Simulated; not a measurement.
# How cost and error scale: graphene/h-BP/graphene sandwich (62 atoms) repeated

Aim: repeat one cell of graphene/h-BP/graphene sandwich (62 atoms) to ever larger supercells at Γ and follow error, time and memory.

Method: Kohn-Sham DFT, PBE+D4, PAW (set soft_2), plane waves.

### Step 1. Starting point

The cell holds 62 atoms: 48 C, 7 B and 7 P. Its edges and angles: a = 8.507 Å, b = 8.507 Å, c = 20.910 Å, α = 90.0°, β = 90.0°, γ = 120.0°. It derives from C and BP. 12 cells of graphene (a = 2.46 Å, strained -0.17 %) and 7 cells of h-BP (a = 3.21 Å, +0.17 %) on one hexagonal cell, twist 10.89 deg; facing planes 3.49, 3.42 Å apart; 14 Å of vacuum; displaced by a Gaussian of 0.01 Å. Regions: layer 1, 24 atoms (24 C); layer 2, 14 atoms (7 B and 7 P); layer 3, 24 atoms (24 C). Vacuum lies along c.

Before any run, some limits are plain. Beside vacuum, support functions can miss their usual error bounds without a warning.

### Step 2. Plane waves, typed cell on a dense mesh

The typed cell on a k-mesh is the yardstick: it samples like Γ on the cell repeated as often as the mesh has points along each axis. Its own convergence isn't tested.

File input.yaml:

```yaml
crystal:
  lattice:
    - [8.5073, 0.0, 0.0]
    - [-4.25365, 7.36754, 0.0]
    - [0.0, 0.0, 20.91]
  atoms:
    - { symbol: C, position: [0.16529, 0.66862, 0.33506] }
    - { symbol: C, position: [0.16595, 0.49992, 0.33434] }
    - { symbol: C, position: [0.33278, 0.99874, 0.33467] }
    - { symbol: C, position: [0.33128, 0.83293, 0.33507] }
    - { symbol: C, position: [0.16841, 0.16815, 0.3343] }
    - { symbol: C, position: [0.16574, 0.99907, 0.33378] }
    - { symbol: C, position: [0.33428, 0.49922, 0.33451] }
    - { symbol: C, position: [0.33495, 0.33267, 0.33481] }
    - { symbol: C, position: [0.49978, 0.83453, 0.33437] }
    - { symbol: C, position: [0.49805, 0.66661, 0.33495] }
    - { symbol: C, position: [0.50116, 0.33242, 0.33422] }
    - { symbol: C, position: [0.50029, 0.16587, 0.33479] }
    - { symbol: C, position: [0.66747, 0.66762, 0.33513] }
    - { symbol: C, position: [0.66784, 0.49831, 0.33523] }
    - { symbol: C, position: [0.83384, 0.9996, 0.33513] }
    - { symbol: C, position: [0.83243, 0.83406, 0.33476] }
    - { symbol: C, position: [0.66647, 0.16573, 0.33484] }
    - { symbol: C, position: [0.66726, 0.00061, 0.33437] }
    - { symbol: C, position: [0.83245, 0.50152, 0.33493] }
    - { symbol: C, position: [0.8335, 0.33434, 0.33497] }
    - { symbol: C, position: [0.99936, 0.83333, 0.33452] }
    - { symbol: C, position: [0.00161, 0.66645, 0.33436] }
    - { symbol: C, position: [0.99885, 0.33277, 0.33462] }
    - { symbol: C, position: [0.99871, 0.16644, 0.33471] }
    - { symbol: B, position: [0.77684, 0.59836, 0.50102] }
    - { symbol: P, position: [0.82856, 0.41225, 0.50141] }
    - { symbol: B, position: [0.92157, 0.02993, 0.50149] }
    - { symbol: P, position: [0.96611, 0.83493, 0.50173] }
    - { symbol: B, position: [0.0651, 0.45769, 0.50138] }
    - { symbol: P, position: [0.1096, 0.26622, 0.50161] }
    - { symbol: B, position: [0.2039, 0.88458, 0.50192] }
    - { symbol: P, position: [0.25352, 0.6971, 0.50239] }
    - { symbol: B, position: [0.34784, 0.31346, 0.50236] }
    - { symbol: P, position: [0.39647, 0.12377, 0.50054] }
    - { symbol: B, position: [0.49183, 0.74251, 0.50211] }
    - { symbol: P, position: [0.54021, 0.55396, 0.50184] }
    - { symbol: B, position: [0.63642, 0.17339, 0.50117] }
    - { symbol: P, position: [0.68323, 0.98316, 0.50202] }
    - { symbol: C, position: [0.70095, 0.60838, 0.66582] }
    - { symbol: C, position: [0.70068, 0.4406, 0.66471] }
    - { symbol: C, position: [0.86605, 0.94183, 0.66464] }
    - { symbol: C, position: [0.86329, 0.774, 0.66533] }
    - { symbol: C, position: [0.701, 0.1084, 0.66456] }
    - { symbol: C, position: [0.69794, 0.94148, 0.66648] }
    - { symbol: C, position: [0.86709, 0.44182, 0.66508] }
    - { symbol: C, position: [0.86451, 0.27347, 0.6651] }
    - { symbol: C, position: [0.03011, 0.77248, 0.66572] }
    - { symbol: C, position: [0.03307, 0.60899, 0.66544] }
    - { symbol: C, position: [0.03188, 0.27347, 0.66481] }
    - { symbol: C, position: [0.03227, 0.10963, 0.66481] }
    - { symbol: C, position: [0.20172, 0.61136, 0.66621] }
    - { symbol: C, position: [0.19937, 0.44082, 0.6655] }
    - { symbol: C, position: [0.36733, 0.94327, 0.66515] }
    - { symbol: C, position: [0.36653, 0.77746, 0.66519] }
    - { symbol: C, position: [0.20031, 0.10835, 0.66499] }
    - { symbol: C, position: [0.1992, 0.94265, 0.66467] }
    - { symbol: C, position: [0.36614, 0.44233, 0.66502] }
    - { symbol: C, position: [0.3679, 0.27452, 0.66571] }
    - { symbol: C, position: [0.53081, 0.77395, 0.66485] }
    - { symbol: C, position: [0.534, 0.611, 0.66487] }
    - { symbol: C, position: [0.53181, 0.2746, 0.66569] }
    - { symbol: C, position: [0.53572, 0.10935, 0.66552] }
kpoints:
  mp_grid: { grid: [6, 6, 1] }
hamiltonian:
  xc: pbe
  dispersion: d4
scf:
  occupations: { method: fermi_dirac, width: 0.05 }
output:
  forces: true
  populations: true
  dos:
    method: { smearing: { sigma: 0.1 } }
    de: 0.1
    projected:
      site_lists:
        B: [B]
        C: [C]
        P: [P]
        layer_1: [0, 1, 2, 3, 4, 5, 6, 7, 8, 9, 10, 11, 12, 13, 14, 15, 16, 17, 18, 19, 20, 21, 22, 23]
        layer_2: [24, 25, 26, 27, 28, 29, 30, 31, 32, 33, 34, 35, 36, 37]
        layer_3: [38, 39, 40, 41, 42, 43, 44, 45, 46, 47, 48, 49, 50, 51, 52, 53, 54, 55, 56, 57, 58, 59, 60, 61]
  eigenvalues: true
```

On the command line:

```console
> dft run input.yaml --threads 5 --pin off --max-ram 81920MiB --backend cuda --events-out ev --progress --plain --runs-dir out
```

Numbers of over 12 decimals in the logs are rounded to 6 here.

Log:

```text
Engine: dft, x86_64-unknown-linux-gnu
Pseudopotentials: kind: paw
Pseudopotential: C, paw, valence charge 4, recommended cutoff 420 eV (normal), C.paw
Pseudopotential: B, paw, valence charge 3, recommended cutoff 420 eV (normal), B.paw
Pseudopotential: P, paw, valence charge 5, recommended cutoff 420 eV (normal), P.paw
[... 5 lines on functional and potentials left out ...]
device memory: the entry about to start is reckoned to put 18.9 GiB on a device that reports 78.0 GiB free
GPU FFT provider: cuFFT
GPU libraries: cuBLAS 13.8.2, cuFFT 12.4.0, cuSOLVER 12.3.4
Crystal: 62 atoms, lattice volume = 1310.594 Å³
Basis set: ecut = 420 eV, 25707 PW (Γ), exchange–correlation on 120×120×288 points (8 copies of the dense FFT grid, shifted against one another)
Bands: 186, of which v1, the nominal top of the filled ones, is band 124 counted from 1 (123 counted from 0)
Symmetry: 1 space group operations
Space group: P1 (ITA 1), of the structure as read, at distance tolerance 1.1e-4 Å
k-points: 20 of 36 (time reversal used)
[... 7 lines on functional and potentials left out ...]
Initial density: superposition of atomic densities (neutral atoms: chi_scale 0, normalization atom), corrected by the library's trained network
Initial wavefunctions: pseudopotential atomic-orbital guess
GPU buffer pool allocated for 518400 grid points (all kernels)
GPU transforms: local potential and band sums: pruned to the plane-wave sphere, on 60×60×144
Functional: x = pbe(κ = 0.804, μ = 0.219515), c = pbe(β = 0.066725)
SCF iter   1: F=—  HF=-18436.230440 eV  |F-HF|=—  |Δ(HF+E_count)|=         —  Δρ=2.71e-3  dr2=1.85e-1  ethr=1.77e-3  ⟨swp⟩=12.2  Hψ=27089  notcnv=0  defer=716
preconditioner: auto → LDOS  [metal: Δε(μ)=0.006 eV  Ē_g=13.490 eV  σ=0.050 eV  W_gap=0.03  n_scr=186 (ndim 8)  ℏωp=16.2 eV  f_vac=0.499  D(μ)=2.00/eV (n_scr^D=2)  β→1.0]
SCF iter   2: F=—  HF=-18436.243768 eV  |F-HF|=—  |Δ(HF+E_count)|=   1.33e-2  Δρ=1.80e-3  dr2=1.71e-1  ethr=7.45e-5  ⟨swp⟩=2.7  Hψ=6822  notcnv=0  defer=1040
SCF iter   3: F=—  HF=-18436.196411 eV  |F-HF|=—  |Δ(HF+E_count)|=   4.74e-2  Δρ=4.79e-4  dr2=8.65e-3  ethr=6.91e-5  ⟨swp⟩=2.2  Hψ=4687  notcnv=0  defer=1040
SCF iter   4: F=—  HF=-18436.195758 eV  |F-HF|=—  |Δ(HF+E_count)|=   6.53e-4  Δρ=2.04e-4  dr2=2.26e-3  ethr=3.49e-6  ⟨swp⟩=3.0  Hψ=4707  notcnv=0  defer=1040
SCF iter   5: F=—  HF=-18436.195766 eV  |F-HF|=—  |Δ(HF+E_count)|=   7.83e-6  Δρ=7.33e-5  dr2=8.48e-5  ethr=9.11e-7  ⟨swp⟩=2.1  Hψ=4386  notcnv=0  defer=1040
SCF iter   6: F=—  HF=-18436.196732 eV  |F-HF|=—  |Δ(HF+E_count)|=   9.66e-4  Δρ=2.47e-5  dr2=8.18e-6  ethr=3.42e-8  ⟨swp⟩=2.0  Hψ=5926  notcnv=0  defer=1038
SCF iter   7: F=—  HF=-18436.196773 eV  |F-HF|=—  |Δ(HF+E_count)|=   4.07e-5  Δρ=7.50e-6  dr2=5.13e-7  ethr=3.30e-9  ⟨swp⟩=2.2  Hψ=4748  notcnv=0  defer=1038
SCF iter   8: F=—  HF=-18436.196775 eV  |F-HF|=—  |Δ(HF+E_count)|=   2.11e-6  Δρ=2.30e-6  dr2=1.79e-7  ethr=4.03e-11  ⟨swp⟩=27.5  Hψ=35800  notcnv=0
SCF iter   9: F=-18436.196775 eV  HF=-18436.196775 eV  |F-HF|=6.13e-8  |Δ(HF+E_count)|=   1.46e-8  Δρ=8.49e-7  dr2=2.02e-8  ethr=4.03e-11  ⟨swp⟩=10.4  Hψ=15702  notcnv=0
SCF 1 converged in 9 iterations: F = -18436.196775 eV  dr2 = 2.02e-8
  greatest PAW one-centre occupation: 0.776 electrons in one spin orbital (limit 2), on the P atom at site 29 (counted from 0), in its partial waves of l = 0
SCF converged after 9 iterations
Free energy (F): -18436.196775 eV
Harris-Foulkes:  -18436.196775 eV  (|F-HF|=6.13e-8)
Internal energy: -18436.183747 eV  (E = F + TS)
E sigma→0 (E₀):  -18436.190261 eV
Entropy (-TS):   -0.013027 eV (-0.210 meV/atom)
Fermi energy:    1.067535 eV
--- Per-component energies (eV) ---
  E_band       = -1859.653984
  E_kinetic    = 5210.158077
  E_local      = -86135.031536  (includes V_loc(G=0)·N_el)
  E_nonlocal   = 1636.363682
  E_hartree    = 40687.389693
  E_xc         = -2960.442581
  E_vxc        = -3545.301684  (∫ρ·V_xc dr)
  E_paw        = -9306.632486  (= ΣΔE_a)
  E_vpaw       = -400.617809  (= ΣTr[D̂ρ^β])
  E_aug_tail   = 0.000372  (compensation charges beyond the density's cutoff)
  E_ewald      = 32442.398865
  E_disp       = -10.387833  (pairwise vdW)
  E_smearing   = -0.013027  (= −TS)
  E_closure    = -0.000000  (closes the sum)
  Σ components = -18436.196775   (vs F -18436.196775, Δ=0.00e0)
--- Forces (eV/Å), atoms counted from 1 ---
  atom   1  C      1.44764684    -1.17231468    -0.15497253
  atom   2  C      0.30231426     0.06213171     0.12048590
  atom   3  C     -0.35852304     0.45815384    -0.07171617
  atom   4  C      0.71337369     0.37645813    -0.10434306
  atom   5  C     -0.61385936    -0.71074402     0.02552802
  atom   6  C      0.10208223     0.44806516     0.20272117
  atom   7  C     -0.95941617     0.07463449     0.10902676
  atom   8  C     -0.24595060     0.28938399    -0.13929205
  atom   9  C     -0.12380724    -0.40968703     0.11529601
  atom  10  C      1.04574111     0.32487509    -0.08096081
  atom  11  C      0.00233231    -0.06718896     0.24084181
  atom  12  C     -0.10660266    -0.22199045    -0.11832006
  atom  13  C     -0.53218741    -0.70133607    -0.01486040
  atom  14  C     -1.36412447     1.06655489    -0.13724372
[...]
atom  61  C      1.40862412     0.05209033    -0.12914064
  atom  62  C     -1.07377191    -0.14937757    -0.14004916
  max |Σ_I F_I| component: 1.29e-5 eV/Å
--- Band table (eV; the first three rows and the last of 20) ---
  k-point 0: bands = ["-18.5385", "-18.5232", "-16.6442", "-16.6427", [... 170 levels ...], "7.5794", "7.5978", "7.6080", "7.6421", "8.0890", "8.1095", "8.1100", "8.1188", "8.1441", "8.1502", "8.5023", "8.5260"]
[...]
--- Löwdin populations: 62 sites ---
  site symbol       q [e]
     0      C      3.9594
     1      C      3.9565
     2      C      3.9576
[...]
61      C      3.9553
  spilling = 0.009748 (of n_electrons = 248.000000)
```

Elapsed: 8.2 s, on 1 × NVIDIA H100 80GB HBM3 with 5 threads of AMD EPYC 7R13 (Zen 3), shared host; peak memory 1.6 GiB; 27 s of CPU time.

That memory is the host's; the program planned up to 18.9 GiB on the GPU.

Read from the output:

```yaml
free_energy: -18436.1968 eV
free_energy_per_atom: -297.3580 eV/atom
scf_cycles: 9
r_m_s_force_component: 0.4974 eV/Å
longest_force: 1.926 eV/Å
fermi_energy: 1.068 eV
levels_partly_filled_by_over_2_per_cent: 8
spilling_of_the_projection: 0.009748
```

The r.m.s. force component of 0.50 eV/Å sets the scale for the differences below.

### Step 3. Plane waves, 62 atoms

The typed cell is solved at Γ alone, the coarsest sampling of the series.

input.yaml, the sections that differ from step 2:

```yaml
kpoints:
  mp_grid: { grid: [1, 1, 1] }
output:
  forces: true
# crystal, hamiltonian, scf: as in step 2
```

Log:

```text
[...]
GPU FFT provider: cuFFT
GPU libraries: cuBLAS 13.8.2, cuFFT 12.4.0, cuSOLVER 12.3.4
Crystal: 62 atoms, lattice volume = 1310.594 Å³
Basis set: ecut = 420 eV, 25707 PW (Γ), exchange–correlation on 120×120×288 points (8 copies of the dense FFT grid, shifted against one another)
Bands: 186, of which v1, the nominal top of the filled ones, is band 124 counted from 1 (123 counted from 0)
Symmetry: 1 space group operations
[...]
k-points: 1
[...]
GPU buffer pool allocated for 518400 grid points (all kernels)
[...]
SCF iter   1: F=—  HF=-18427.918139 eV  |F-HF|=—  |Δ(HF+E_count)|=         —  Δρ=4.88e-3  dr2=1.52e0  ethr=1.77e-3  ⟨swp⟩=16.0  Hψ=1576  notcnv=0  defer=37
[...]
SCF iter  17: F=—  HF=-18427.791608 eV  |F-HF|=—  |Δ(HF+E_count)|=   7.32e-7  Δρ=1.86e-6  dr2=1.21e-7  ethr=1.56e-10  ⟨swp⟩=2.0  Hψ=200  notcnv=0  defer=52
SCF iter  18: F=-18427.791608 eV  HF=-18427.791608 eV  |F-HF|=3.23e-7  |Δ(HF+E_count)|=   1.44e-7  Δρ=1.22e-6  dr2=4.86e-8  ethr=4.03e-11  ⟨swp⟩=4.0  Hψ=511  notcnv=0
SCF 1 converged in 18 iterations: F = -18427.791608 eV  dr2 = 4.86e-8
[...]
SCF converged after 18 iterations
Free energy (F): -18427.791608 eV
[...]
Internal energy: -18427.301729 eV  (E = F + TS)
E sigma→0 (E₀):  -18427.546669 eV
Entropy (-TS):   -0.489879 eV (-7.901 meV/atom)
Fermi energy:    1.123496 eV
[...]
Σ components = -18427.791608   (vs F -18427.791608, Δ=0.00e0)
--- Forces (eV/Å), atoms counted from 1 ---
  atom   1  C      1.17118468    -0.50313459    -0.11491732
  atom   2  C      0.47710028    -0.61526730     0.09628522
  atom   3  C     -0.51730465     0.44204507    -0.05387924
  atom   4  C      0.34372016     0.06609795    -0.08035368
[...]
atom  62  C     -1.89706726     0.48629490    -0.11699290
  max |Σ_I F_I| component: 5.71e-6 eV/Å
```

The job ended after 2.6 s (1 × NVIDIA H100 80GB HBM3 with 5 threads; peak memory 1.2 GiB).

That memory is the host's; the program planned up to 3.2 GiB on the GPU.

The energy lies 136 meV/atom above the dense-mesh reference.

### Step 4. Support functions, 62 atoms

The typed cell is solved at Γ alone, now in support functions.

This step: Kohn-Sham DFT, PBE+D4, PAW (set soft_2), localised support functions (medium).

Edit input.yaml of step 3 so:

```diff
@@ -14,2 +14,5 @@
   occupations: { method: fermi_dirac, width: 0.05 }
+  eigensolver: { kind: { support_functions: { accuracy: medium } } }
+  mixing: { beta: 0.4 }
+  max_iter: 150
 output:
```

Log:

```text
Warning: scf.eigensolver.kind.support_functions: disabling space-group detection — the functions' gradient is summed over unrotated k-points, so no spatial operation reduces the k-mesh or symmetrises the density; time reversal is kept, so that k and −k are solved as one point where they differ and the mesh holds both, and exact exchange and, on two spinor components, a DFT+U term hold to it where the run has them: [...]
settings of this run that can trade accuracy for cost: scf.eigensolver.kind.support_functions [...]
[...]
GPU FFT provider: cuFFT
GPU libraries: cuBLAS 13.8.2, cuFFT 12.4.0, cuSOLVER 12.3.4
Crystal: 62 atoms, lattice volume = 1310.594 Å³
Basis set: ecut = 420 eV, 25707 PW (Γ), exchange–correlation on 120×120×288 points (8 copies of the dense FFT grid, shifted against one another)
Bands: 149, of which v1, the nominal top of the filled ones, is band 124 counted from 1 (123 counted from 0)
Symmetry: 1 space group operations
k-points: 1
[...]
GPU buffer pool allocated for 518400 grid points (all kernels)
Eigensolver: Support functions (medium, 48×48×96 points, laid for a spacing of at most 0.228497 Å, radius 3.566780 Å, 36 sites without an atom, 3 species' potentials softened for the grid, 3 wholly corrected for its errors in the mean over positions, 3 with the egg-box correction, energy correction by exact trace)
[...]
SCF iter   1: F=—  HF=-18434.199491 eV  |F-HF|=—  |Δ(HF+E_count)|=         —  Δρ=6.71e-2  dr2=5.95e1  ethr=1.00e-1
[...]
SCF iter  15: F=—  HF=-18427.979086 eV  |F-HF|=—  |Δ(HF+E_count)|=   2.39e-4  Δρ=7.36e-6  dr2=2.28e-6  ethr=2.47e-9  κ⁻¹=1.5e-5(r=7)
SCF iter  16: F=-18427.979268 eV  HF=-18427.979213 eV  |F-HF|=5.49e-5  |Δ(HF+E_count)|=   1.28e-4  Δρ=4.08e-6  dr2=4.59e-7  ethr=9.19e-10
SCF 1 converged in 16 iterations: F = -18427.980511 eV  dr2 = 4.59e-7
[...]
SCF converged after 16 iterations
Stability not checked: this state was not tested for a lower state beside it, because the mixer in use, unlike msr1, does not test its closes by its own steps (another_mixer; see scf.mixing.algorithm and scf.lower_state_search)
Free energy (F): -18427.980511 eV
[...]
Internal energy: -18427.490585 eV  (E = F + TS)
E sigma→0 (E₀):  -18427.735548 eV
Entropy (-TS):   -0.489926 eV (-7.902 meV/atom)
Fermi energy:    1.123087 eV
[...]
Σ components = -18427.980511   (vs F -18427.980511, Δ=0.00e0)
--- Forces (eV/Å), atoms counted from 1 ---
  atom   1  C      1.17030051    -0.50282031    -0.11487481
  atom   2  C      0.47714379    -0.61562916     0.09612770
  atom   3  C     -0.51708438     0.44165012    -0.05394340
  atom   4  C      0.34337353     0.06634735    -0.08042202
[...]
atom  62  C     -1.89695247     0.48596204    -0.11696298
  max |Σ_I F_I| component: 4.74e-4 eV/Å
--- Band table (eV) ---
[...]
guard bands above this table: 17 of the run's 149 bands (output.publish_guard_bands: true publishes all)
```

The job ended after 4.7 s (1 × NVIDIA H100 80GB HBM3 with 5 threads; peak memory 1.1 GiB; 9.8 s of CPU time).

That memory is the host's; the program planned up to 3 GiB on the GPU.

The program notes that the band table was not solved further than the SCF left it and it switched symmetry off. Further notices: vacuum switching off with vacuum.

The energy lies 133 meV/atom above the dense-mesh reference, and 3.0 meV/atom below plane waves of the same size, an offset between the two bases that leaves the sampling error alike.

### Step 5. Plane waves, 248 atoms

The cell is repeated and solved at Γ in plane waves, whose cost grows towards the cube of the size.

This step: Kohn-Sham DFT, PBE+D4, PAW (set soft_2), plane waves.

input.yaml, the sections that differ from step 4:

```yaml
crystal:
  lattice:
    - [8.5073, 0.0, 0.0]
    - [-4.25365, 7.36754, 0.0]
    - [0.0, 0.0, 20.91]
  atoms:
    [... the 62 atom lines of step 2 ...]
  supercell: [2, 2, 1]
scf:
  occupations: { method: fermi_dirac, width: 0.05 }
# kpoints, hamiltonian, output: as in step 4
```

Log:

```text
[...]
GPU FFT provider: cuFFT
GPU libraries: cuBLAS 13.8.2, cuFFT 12.4.0, cuSOLVER 12.3.4
Crystal: 248 atoms, lattice volume = 5242.377 Å³
Basis set: ecut = 420 eV, 102477 PW (Γ), exchange–correlation on 240×240×288 points (8 copies of the dense FFT grid, shifted against one another)
Bands: 744, of which v1, the nominal top of the filled ones, is band 496 counted from 1 (495 counted from 0)
Symmetry: 4 space group operations
[...]
k-points: 1
[...]
GPU buffer pool allocated for 2073600 grid points (all kernels)
[...]
SCF iter   1: F=—  HF=-73740.428504 eV  |F-HF|=—  |Δ(HF+E_count)|=         —  Δρ=2.83e-3  dr2=1.02e0  ethr=1.77e-3  ⟨swp⟩=9.0  Hψ=4578  notcnv=0  defer=183
[...]
SCF iter  11: F=—  HF=-73740.259951 eV  |F-HF|=—  |Δ(HF+E_count)|=   3.34e-6  Δρ=1.83e-6  dr2=4.05e-7  ethr=1.79e-10  ⟨swp⟩=2.0  Hψ=918  notcnv=0  defer=217
SCF iter  12: F=-73740.259953 eV  HF=-73740.259953 eV  |F-HF|=7.77e-7  |Δ(HF+E_count)|=   1.22e-6  Δρ=8.07e-7  dr2=6.93e-8  ethr=1.01e-11  ⟨swp⟩=5.0  Hψ=2130  notcnv=0
SCF 1 converged in 12 iterations: F = -73740.259953 eV  dr2 = 6.93e-8
[...]
SCF converged after 12 iterations
Free energy (F): -73740.259953 eV
[...]
Internal energy: -73739.785711 eV  (E = F + TS)
E sigma→0 (E₀):  -73740.022832 eV
Entropy (-TS):   -0.474243 eV (-1.912 meV/atom)
Fermi energy:    1.074075 eV
[...]
Σ components = -73740.259953   (vs F -73740.259953, Δ=0.00e0)
--- Forces (eV/Å), atoms counted from 1 ---
  atom   1  C      1.39485525    -1.01147409    -0.14922257
  atom   2  C      0.34406239    -0.09727680     0.11873620
  atom   3  C     -0.39690888     0.45524149    -0.07019942
  atom   4  C      0.62315630     0.30244495    -0.10101812
  atom   5  C     -0.64645519    -0.55238534     0.02750634
  atom   6  C      0.14420023     0.29503180     0.19757302
  [... forces on the other 242 atoms ...]
  max |Σ_I F_I| component: 7.31e-5 eV/Å
```

It took 5.2 s on 1 × NVIDIA H100 80GB HBM3 with 5 threads; peak memory 1.7 GiB.

That memory is the host's; the program planned up to 12.2 GiB on the GPU.

The program repeats the typed cell 2×2×1 times, 248 atoms in all; totals in the log are those of the whole repeated cell, and force differences are taken after averaging over the copies of each atom.

The energy lies 18.3 meV/atom above the dense-mesh reference.

[end of part 1 of 3]

[Logs are printed without paths, hosts, clocks, repeated set-up lines and the standing remarks that a program may print on its own settings, such as how far it seeks lower states.]

[Hosts, paths, dates, database ids (printed as entryN), source tags and the programs' standing remarks are cut or masked in the printed files.]
